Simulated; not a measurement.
# Pb (Fm-3m) as a conductor: channels at the Fermi level

Aim: how many channels does Pb (Fm-3m) offer at the Fermi level, and how does that depend on direction?

Method: plane-wave DFT, PBE, PAW files; ballistic transport by layer matching (Landauer), zero bias.

## 1. Starting point

It takes space group Fm-3m (No. 225, cubic). The conventional cell has a = 4.951 Å, b = 4.951 Å, c = 4.951 Å, α = 90.00°, β = 90.00°, γ = 90.00°. Pb has 12 Pb at 3.50 Å nearest.

Coordinates:

```cif
data_structure
_symmetry_space_group_name_H-M 'P 1'
_symmetry_Int_Tables_number 1
_cell_length_a 3.5007
_cell_length_b 3.5007
_cell_length_c 3.5007
_cell_angle_alpha 60.000
_cell_angle_beta 60.000
_cell_angle_gamma 60.000
_cell_volume 30.34
loop_
_atom_site_label
_atom_site_type_symbol
_atom_site_fract_x
_atom_site_fract_y
_atom_site_fract_z
_atom_site_occupancy
Pb1 Pb 0.00000 0.00000 0.00000 1
```

## 2. The bulk crystal

A single point of the primitive cell comes first: the pressure and the density of states show where the cell and the Fermi level stand, and the states by energy give velocity sums over the whole Fermi surface.

input.yaml

```yaml
crystal:
  lattice:
    - [0.0, 2.4754, 2.4754]
    - [2.4754, 0.0, 2.4754]
    - [2.4754, 2.4754, 0.0]
  atoms:
    - { symbol: Pb, position: [0.0, 0.0, 0.0] }
hamiltonian:
  xc: pbe
scf:
  occupations: { method: methfessel_paxton, width: 0.1 }
kpoints:
  mp_grid: { grid: [14, 14, 14] }
output:
  states_by_energy: { minimum_broadening: 0.025 }
  dos: { projected: false, e_range: [-8, 6], de: 0.05 }
  forces: true
  stress: true
```

The run is started by

```
dft run input.yaml --threads 4 --pin off --max-ram 14336MiB --backend cpu --events-out ev --progress --plain --runs-dir out
```

Numbers of over 12 decimals in the logs are rounded to 6 here.

Log:

```text
Engine: dft, aarch64-unknown-linux-gnu
Pseudopotentials: kind: paw
Pseudopotential: Pb, paw, valence charge 14, recommended cutoff 420 eV (normal), Pb.paw
Functional definition: PBE
  parameter kappa = 0.804
  parameter beta = 0.066725
  exchange = pbe_x(kappa = kappa, mu = beta*pi^2/3)
  correlation = pbe_c(beta = beta)
Crystal: 1 atoms, lattice volume = 30.337 Å³
Basis set: ecut = 420 eV, 609 PW (Γ), exchange–correlation on 48×48×48 points (8 copies of the dense FFT grid, shifted against one another)
Bands: 11, of which v1, the nominal top of the filled ones, is band 7 counted from 1 (6 counted from 0)
Symmetry: 48 space group operations
Space group: Fm-3m (ITA 225), of the structure as read, at distance tolerance 3.1e-5 Å
k-points: 104 of 2744
Non-local potential: Pb, projectors of the file, l = 0: 2, l = 1: 2, l = 2: 2, l = 3: 2
PAW form: soft (Blöchl's): semilocal exchange-correlation on the pseudo side does not see the compensation charge
PAW one-centre angular grid: Pb, 590 points (default); XC on 64 Gauss nodes
Initial density: superposition of atomic densities (neutral atoms: chi_scale 0, normalization atom), corrected by the library's trained network
Initial wavefunctions: pseudopotential atomic-orbital guess
Functional: x = pbe(κ = 0.804, μ = 0.219515), c = pbe(β = 0.066725)
SCF iter   1: F=—  HF=-11906.406708 eV  |F-HF|=—  |Δ(HF+E_count)|=         —  Δρ=5.26e-4  dr2=4.52e-5  ethr=1.77e-3  ⟨swp⟩=5.6  Hψ=7516  notcnv=0
preconditioner: auto → none  [metal: Δε(μ)=0.006 eV  Ē_g=19.946 eV  σ=0.100 eV  W_gap=0.05  n_scr=8 (ndim 8)  ℏωp=25.2 eV  f_vac=0.000  D(μ)=0.43/eV (n_scr^D=0)  sad-step TF]
SCF iter   2: F=—  HF=-11906.406295 eV  |F-HF|=—  |Δ(HF+E_count)|=   4.13e-4  S|Δr|=    0.00e0  Δρ=4.47e-4  dr2=2.60e-5  ethr=3.23e-7  ⟨swp⟩=2.6  Hψ=3006  notcnv=0
SCF iter   3: F=—  HF=-11906.406308 eV  |F-HF|=—  |Δ(HF+E_count)|=   1.31e-5  S|Δr|=    0.00e0  Δρ=1.18e-4  dr2=1.89e-6  ethr=1.86e-7  ⟨swp⟩=3.0  Hψ=1847  notcnv=0
SCF iter   4: F=—  HF=-11906.406311 eV  |F-HF|=—  |Δ(HF+E_count)|=   2.91e-6  S|Δr|=    0.00e0  Δρ=2.38e-5  dr2=1.92e-7  ethr=1.35e-8  ⟨swp⟩=2.0  Hψ=1321  notcnv=0
SCF iter   5: F=-11906.406311 eV  HF=-11906.406311 eV  |F-HF|=7.26e-9  |Δ(HF+E_count)|=   5.39e-8  S|Δr|=    0.00e0  Δρ=4.87e-6  dr2=6.56e-9  ethr=7.14e-10  ⟨swp⟩=5.8  Hψ=5396  notcnv=0
SCF 1 converged in 5 iterations: F = -11906.406311 eV  dr2 = 6.56e-9
  greatest PAW one-centre occupation: 0.978 electrons in one spin orbital (limit 2), on the Pb atom at site 0 (counted from 0), in its partial waves of l = 2
NSCF: frozen V_eff on 8 k-points
SCF converged after 5 iterations
Stability not checked: this state was not tested for a lower state beside it, because cold or Methfessel-Paxton smearing, or corrected tetrahedra, fill the levels in a way that the test cannot read (fill_not_monotonic; see scf.lower_state_search)
Free energy (F): -11906.406311 eV
Harris-Foulkes:  -11906.406311 eV  (|F-HF|=7.26e-9)
Internal energy: -11906.406318 eV  (E = F + TS)
E sigma→0 (E₀):  -11906.406313 eV
Entropy (-TS):   0.000007 eV (0.007 meV/atom)
Fermi energy:    11.004893 eV
--- Per-component energies (eV) ---
  E_band       = -36.827982
  E_kinetic    = 289.099505
  E_local      = -1015.403228  (includes V_loc(G=0)·N_el)
  E_nonlocal   = 349.548186
  E_hartree    = 403.627606
  E_xc         = -220.912879
  E_vxc        = -132.672376  (∫ρ·V_xc dr)
  E_paw        = -10405.506453  (= ΣΔE_a)
  E_vpaw       = -334.652146  (= ΣTr[D̂ρ^β])
  E_aug_tail   = 0.000051  (compensation charges beyond the density's cutoff)
  E_ewald      = -1306.859107
  E_smearing   = 0.000007  (= −TS)
  E_closure    = -0.000000  (closes the sum)
  Σ components = -11906.406311   (vs F -11906.406311, Δ=0.00e0)
--- Forces (eV/Å), atoms counted from 1 ---
  atom   1  Pb    -0.00000000     0.00000000    -0.00000000
  max |Σ_I F_I| component: 2.63e-31 eV/Å
--- Stress (GPa, compression-positive) ---
        2.409336       0.000000      -0.000000
        0.000000       2.409336       0.000000
        0.000000      -0.000000       2.409336
  P = ⅓ Tr σ = 2.4093 GPa (24.093 kbar)
--- Band table (eV; the first three rows and the last of 104) ---
  k-point 0: bands = [... 3 lower, -5.9801, -5.9801, -0.7852, 18.3756, 18.3756, 18.3756, 20.7100, 22.2997]
  k-point 1: bands = [... 3 lower, -5.9806, -5.9806, -0.6869, 17.1814, 18.2516, 18.2516, 20.4829, 22.8264]
  k-point 2: bands = [... 3 lower, -5.9780, -5.9780, -0.3918, 15.0127, 17.9364, 17.9364, 20.2030, 23.6201]
  k-point 103: bands = [... 3 lower, -5.9278, -5.8116, 4.3577, 9.1066, 10.1181, 11.2842, 21.1853, 22.0226]
```

Elapsed: 26 s, on 4 threads of Arm Neoverse V1, shared host; peak memory 0.84 GiB.

Numbers from this step:

```
free energy  : -11906.4063 eV
Fermi energy : 11.00 eV
pressure     : 2.409 GPa
```

The density of states has structure finer than the step of the table below, so its rows give means over 0.5 eV, whole bins alone (the curve runs from -8 to 4.85 eV). Peaks (eV: height): -6.80: 0.867, -2.35: 1.01, 2.10: 0.840.

Cut short of the highest computed levels, where the bands run out. Table of density of states by energy, zero at the Fermi level; means over each step:

```
energy (eV)  density of states (states/eV a cell)
       -7.5                                 0.636
       -7.0                                 0.688
       -6.5                                0.0431
       -6.0                                     0
       -5.5                                     0
       -5.0                                     0
       -4.5                                1.0e-5
       -4.0                                0.0902
       -3.5                                 0.233
       -3.0                                 0.432
       -2.5                                 0.824
       -2.0                                 0.782
       -1.5                                 0.368
       -1.0                                 0.484
       -0.5                                 0.519
        0.0                                 0.508
        0.5                                 0.536
        1.0                                 0.592
        1.5                                 0.669
        2.0                                 0.783
        2.5                                 0.773
        3.0                                 0.729
        3.5                                 0.674
        4.0                                 0.641
        4.5                                 0.596
```

The pressure of 2.4 GPa shows that this functional would expand the cell, by an amount that the stiffness sets; the lattice is kept as given.

## 3. Current along the normal of (100)

The cell is set up so that its first two vectors span the (100) plane. A perfect crystal passes every channel, so the count of right-moving states at the Fermi level is the result. The mesh across the current, 20×20, is finer than the density's, because channels open and close sharply across the zone. Energies from -0.27 to 0.27 eV in steps of 0.036 eV cover the slope of the Fermi function at 300 K, so the program can form a conductance.

System of this step: Pb. It takes space group Fm-3m (No. 225, cubic). Conventional cell: a = 4.951 Å, b = 4.951 Å, c = 4.951 Å, α = 90.00°, β = 90.00°, γ = 90.00°. Nearest to Pb lie 12 Pb at 3.50 Å. built on the (1 0 0) plane.

input.yaml

```yaml
crystal:
  lattice:
    - [3.5007442523, 0.0, 0.0]
    - [0.0, 3.5007442523, 0.0]
    - [0.0, 0.0, 4.9508]
  atoms:
    - { symbol: Pb, position: [0.0, 0.0, 0.0] }
    - { symbol: Pb, position: [0.5, 0.5, 0.5] }
hamiltonian:
  xc: pbe
scf:
  occupations: { method: methfessel_paxton, width: 0.1 }
kpoints:
  mp_grid: { grid: [11, 11, 8] }
output:
  transmission:
    leads: [[0, 0]]
    kmesh: [20, 20]
    e_range: [-0.27, 0.27]
    de: 0.036
```

Log:

```text
[...]
Crystal: 2 atoms, lattice volume = 60.673 Å³
Basis set: ecut = 420 eV, 1197 PW (Γ)
Bands: 18, of which v1, the nominal top of the filled ones, is band 14 counted from 1 (13 counted from 0)
Symmetry: 32 space group operations
[...]
k-points: 105 of 968
[...]
SCF iter   1: F=—  HF=-23812.794617 eV  |F-HF|=—  |Δ(HF+E_count)|=         —  Δρ=5.08e-4  dr2=1.51e-4  ethr=1.77e-3  ⟨swp⟩=5.8  Hψ=8475  notcnv=0
[...]
SCF iter   6: F=-23812.793132 eV  HF=-23812.793132 eV  |F-HF|=1.75e-8  |Δ(HF+E_count)|=   1.26e-7  S|Δr|=    0.00e0  Δρ=7.03e-6  dr2=2.77e-8  ethr=3.57e-10  ⟨swp⟩=4.4  Hψ=6851  notcnv=0
SCF 1 converged in 6 iterations: F = -23812.793132 eV  dr2 = 2.77e-8
[...]
transmission: 49 of 462 steps passed
transmission: 98 of 462 steps passed
[...]
transmission: 462 of 462 steps passed
SCF converged after 6 iterations
[...]
Free energy (F): -23812.793132 eV
[...]
Internal energy: -23812.792246 eV  (E = F + TS)
E sigma→0 (E₀):  -23812.792911 eV
Entropy (-TS):   -0.000887 eV (-0.443 meV/atom)
Fermi energy:    10.978287 eV
[...]
--- Band table (eV; the first three rows and the last of 105) ---
  k-point 0: bands = [... 10 lower, -0.7846, 4.2579, 7.6887, 13.0080, 13.0080, 16.3378, 17.6016, 18.3753]
  k-point 1: bands = [... 10 lower, -0.6843, 3.7164, 8.3784, 13.1342, 13.1342, 16.4615, 17.6597, 17.7066]
  k-point 2: bands = [... 10 lower, -0.3833, 2.6979, 9.8280, 13.5080, 13.5080, 16.3778, 16.8481, 16.9639]
  k-point 104: bands = [... 10 lower, 4.2590, 4.2590, 9.4128, 9.4128, 9.6496, 9.6496, 11.6444, 11.6444]
--- Transmission ---
  basis      : 109 plane waves across, 7 finite elements along
  points     : 66, standing for a mesh of 20 x 20
  filling    : by the input's occupations and mesh, since the crystals that have channels conduct as metals do. If one of these is a semiconductor, that mesh has misplaced its level
  energies   : 16 from -0.270000 to 0.270000 eV about the Fermi level, 0.036000 eV apart; the leads are filled to 0.000000 eV, and channels, transmission and decay are at 0.018000 eV
  crystal 0  : Pb2, at the sites [0, 0], period 4.9508 Å: whole cells are its period
    offset         : up to 0.0000 Å between an atom of the period and one for which it stands
    filled         : 18.0 meV under the level at which it is neutral
    channels       : 1.557500e0 a spin
    conductance    : 9.8815e14 S/m² at 300 K; may be off by some 0.0 % by where its bands' edges are placed, 5.8 % from the k-mesh, 0.1 % from the distance to neutral
    slowest decay  : 0.0190 /Å at (0.4500, 0.1500)
```

Run time: 42 s. Hardware: 4 threads; peak memory 0.41 GiB.

This step gave:

```
free energy                                : -23812.7931 eV
energy at zero smearing                    : -23812.7929 eV
Fermi energy                               : 10.98 eV
cell area                                  : 12.26 Å²
ballistic conductance of the lead          : 9.88e14 S/m²
estimated errors of the lead's conductance : 0, 5.8, 0.1 % (band edges, k-mesh, distance from neutral)
lead conductance per cell                  : 1.563 G₀
```

Per spin. Table of open channels, zone mean, lead by energy, zero at the Fermi level:

```
energy (eV)  open channels, zone mean, lead
     -0.270                            1.47
     -0.234                            1.50
     -0.198                            1.58
     -0.162                            1.58
     -0.126                            1.56
     -0.090                            1.58
     -0.054                            1.56
     -0.018                            1.56
      0.018                            1.56
      0.054                            1.58
      0.090                            1.58
      0.126                            1.56
      0.162                            1.55
      0.198                            1.57
      0.234                            1.50
      0.270                            1.53
```

Open channels over k1 and k2. At -0.0180 eV from the Fermi level (the log's summary may quote the solved energy on the other side of it).

Ten even steps from '_' (0.00) to '@' (2.00):
```
@@@@@@@@@@______++++++++++______@@@@@@@@
@@@@@@@@@@++@@@@@@@@@@@@@@@@@@++@@@@@@@@
@@@@@@@@@@@@@@@@@@@@@@@@@@@@@@@@@@@@@@@@
__@@@@@@@@@@@@@@@@@@@@@@@@@@@@@@@@@@@@@@
____++@@@@@@@@@@@@@@@@@@@@@@@@@@@@@@++__
____@@@@@@@@@@@@@@@@@@@@@@@@@@@@@@@@@@__
____@@@@@@@@@@++++++++++++++@@@@@@@@@@__
__++@@@@@@@@@@++++++++++++++@@@@@@@@@@++
__++@@@@@@@@@@++++++++++++++@@@@@@@@@@++
__++@@@@@@@@@@++++++++++++++@@@@@@@@@@++
__++@@@@@@@@@@++++++++++++++@@@@@@@@@@++
__++@@@@@@@@@@++++++++++++++@@@@@@@@@@++
____@@@@@@@@@@++++++++++++++@@@@@@@@@@__
____@@@@@@@@@@@@@@@@@@@@@@@@@@@@@@@@@@__
____++@@@@@@@@@@@@@@@@@@@@@@@@@@@@@@++__
__@@@@@@@@@@@@@@@@@@@@@@@@@@@@@@@@@@@@@@
@@@@@@@@@@@@@@@@@@@@@@@@@@@@@@@@@@@@@@@@
@@@@@@@@@@++@@@@@@@@@@@@@@@@@@++@@@@@@@@
@@@@@@@@@@______++++++++++______@@@@@@@@
@@@@@@@@__________________________@@@@@@
```
Columns: k1 (b1) from -0.5 to 0.45; rows upwards: k2 (b2) from -0.5 to 0.45.

K parallel (0, 0); listed up to 1.5 Å⁻¹. Table of Im kz of the slowest decaying states by energy, zero at the Fermi level:

```
energy (eV)  decay 1 (Å⁻¹)  decay 2 (Å⁻¹)
     -0.270          0.657           1.29
     -0.234          0.652           1.28
     -0.198          0.647           1.28
     -0.162          0.642           1.28
     -0.126          0.637           1.28
     -0.090          0.632           1.28
     -0.054          0.627           1.27
     -0.018          0.622           1.27
      0.018          0.616           1.27
      0.054          0.611           1.27
      0.090          0.606           1.27
      0.126          0.600           1.26
      0.162          0.595           1.26
      0.198          0.590           1.26
      0.234          0.584           1.26
      0.270          0.578           1.25
```

The program's largest error estimate for it is 5.8 %, from the k-mesh.

By hand: G/A = G0 N/A = 7.748×10⁻⁵ S × 1.563 / 12.26×10⁻²⁰ m² = 0.988×10¹⁵ S/m², with N the thermal mean of the channels per spin.

## 4. Current along the normal of (110)

The cell is set up so that its first two vectors span the (110) plane. A perfect crystal passes every channel, so the count of right-moving states at the Fermi level is the result.

This run holds the same structure in another cell (b 3.501 → 4.951 Å, c 4.951 → 3.501 Å).

input.yaml

```yaml
crystal:
  lattice:
    - [3.5007442523, 0.0, 0.0]
    - [0.0, 4.9508, 0.0]
    - [0.0, 0.0, 3.5007442523]
  atoms:
    - { symbol: Pb, position: [0.0, 0.0, 0.0] }
    - { symbol: Pb, position: [0.5, 0.5, 0.5] }
hamiltonian:
  xc: pbe
scf:
  occupations: { method: methfessel_paxton, width: 0.1 }
kpoints:
  mp_grid: { grid: [11, 8, 11] }
output:
  transmission:
    leads: [[0, 0]]
    kmesh: [20, 16]
    e_range: [-0.27, 0.27]
    de: 0.036
```

Log:

```text
[...]
Crystal: 2 atoms, lattice volume = 60.673 Å³
Basis set: ecut = 420 eV, 1197 PW (Γ)
Bands: 18, of which v1, the nominal top of the filled ones, is band 14 counted from 1 (13 counted from 0)
Symmetry: 32 space group operations
[...]
k-points: 105 of 968
[...]
SCF iter   1: F=—  HF=-23812.794651 eV  |F-HF|=—  |Δ(HF+E_count)|=         —  Δρ=5.07e-4  dr2=1.52e-4  ethr=1.77e-3  ⟨swp⟩=5.8  Hψ=8478  notcnv=0
[...]
SCF iter   6: F=-23812.793132 eV  HF=-23812.793132 eV  |F-HF|=1.79e-8  |Δ(HF+E_count)|=   1.39e-7  S|Δr|=    0.00e0  Δρ=6.97e-6  dr2=2.82e-8  ethr=3.57e-10  ⟨swp⟩=3.2  Hψ=6783  notcnv=0
SCF 1 converged in 6 iterations: F = -23812.793132 eV  dr2 = 2.82e-8
[...]
transmission: 50 of 495 steps passed
transmission: 100 of 495 steps passed
[...]
transmission: 495 of 495 steps passed
SCF converged after 6 iterations
[...]
Free energy (F): -23812.793132 eV
[...]
Internal energy: -23812.792246 eV  (E = F + TS)
E sigma→0 (E₀):  -23812.792911 eV
Entropy (-TS):   -0.000887 eV (-0.443 meV/atom)
Fermi energy:    10.978287 eV
[...]
--- Band table (eV; the first three rows and the last of 105) ---
  k-point 0: bands = [... 10 lower, -0.7846, 4.2579, 7.6887, 13.0080, 13.0080, 16.3378, 17.6016, 18.3753]
  k-point 1: bands = [... 10 lower, -0.6785, 4.2711, 7.8221, 12.0998, 13.1340, 16.7766, 17.2730, 17.8511]
  k-point 2: bands = [... 10 lower, -0.3599, 4.2688, 8.2172, 10.6333, 13.5061, 15.3489, 16.5300, 17.1449]
  k-point 104: bands = [... 10 lower, 4.2590, 4.2590, 9.4128, 9.4128, 9.6496, 9.6496, 11.6444, 11.6444]
--- Transmission ---
  basis      : 155 plane waves across, 5 finite elements along
  points     : 99, standing for a mesh of 20 x 16
[...]
crystal 0  : Pb2, at the sites [0, 0], period 3.5007 Å: whole cells are its period
[...]
filled         : 24.1 meV under the level at which it is neutral
    channels       : 1.965625e0 a spin
[...]
slowest decay  : 0.0673 /Å at (0.4500, 0.1250)
```

It took 2 min on 4 threads; peak memory 0.49 GiB; 7.4 min of CPU time.

This step gave:

* cell area: 17.33 Å²
* ballistic conductance of the lead: 8.80e14 S/m²
* estimated errors of the lead's conductance: 0, 7.4, 0.1 % (band edges, k-mesh, distance from neutral)
* lead conductance per cell: 1.968 G₀

Per spin. The open channels, zone mean, lead by energy, zero at the Fermi level:

```
energy (eV)  open channels, zone mean, lead
     -0.270                            1.96
     -0.234                            1.98
     -0.198                            1.97
     -0.162                            1.95
     -0.126                            1.90
     -0.090                            1.92
     -0.054                            1.98
     -0.018                            1.98
      0.018                            1.97
      0.054                            1.98
      0.090                            1.94
      0.126                            1.93
      0.162                            2.02
      0.198                            2.02
      0.234                            2.05
      0.270                            2.10
```

Open channels over k1 and k2. At -0.0180 eV from the Fermi level (the log's summary may quote the solved energy on the other side of it).

Ten even steps from '_' (0.00) to '@' (4.00):
```
++++++++++++::++++++++++++++::++++++++++
++++++++++++::::++++++++++::::++++++++++
@@++++++++####::::::::::::::####++++++++
@@++++++@@####::::::::::::::####@@++++++
__++++++########::::::::::########++++++
____++++++++++##############++++++++++__
____::++++++++##############++++++++::__
__::++++++++++##############++++++++++::
____::++++++++##############++++++++::__
____++++++++++##############++++++++++__
__++++++########::::::::::########++++++
@@++++++@@####::::::::::::::####@@++++++
@@++++++++####::::::::::::::####++++++++
++++++++++++::::++++++++++::::++++++++++
++++++++++++::++++++++++++++::++++++++++
++++++++@@____++++++++++++++____@@++++++
```
Columns: k1 (b1) from -0.5 to 0.45; rows upwards: k2 (b2) from -0.5 to 0.438.

K parallel (0, 0); listed up to 1.5 Å⁻¹. Im kz of the slowest decaying states against energy, zero at the Fermi level:

```
energy (eV)  decay 1 (Å⁻¹)  decay 2 (Å⁻¹)  decay 3 (Å⁻¹)
     -0.270          0.671           1.14           1.19
     -0.234          0.666           1.14           1.18
     -0.198          0.661           1.14           1.18
     -0.162          0.656           1.14           1.18
     -0.126          0.651           1.13           1.18
     -0.090          0.646           1.13           1.18
     -0.054          0.641           1.13           1.18
     -0.018          0.636           1.13           1.17
      0.018          0.631           1.13           1.17
      0.054          0.625           1.12           1.17
      0.090          0.620           1.12           1.17
      0.126          0.614           1.12           1.17
      0.162          0.609           1.12           1.16
      0.198          0.603           1.12           1.16
      0.234          0.598           1.11           1.16
      0.270          0.592           1.11           1.16
```

The ballistic conductance of the lead is 8.8e14 S/m², 11 % under the 9.9e14 S/m² of the last finished run, no more than the error estimates, leads' steps apart, of 5.8 and 7.4 % together.

(Continued in part 2 of 3.)

[Logs are printed without paths, hosts, clocks, repeated set-up lines and the standing remarks that a program may print on its own settings, such as how far it seeks lower states.]

[Hosts, paths, dates, database ids (printed as entryN), source tags and the programs' standing remarks are cut or masked in the printed files.]
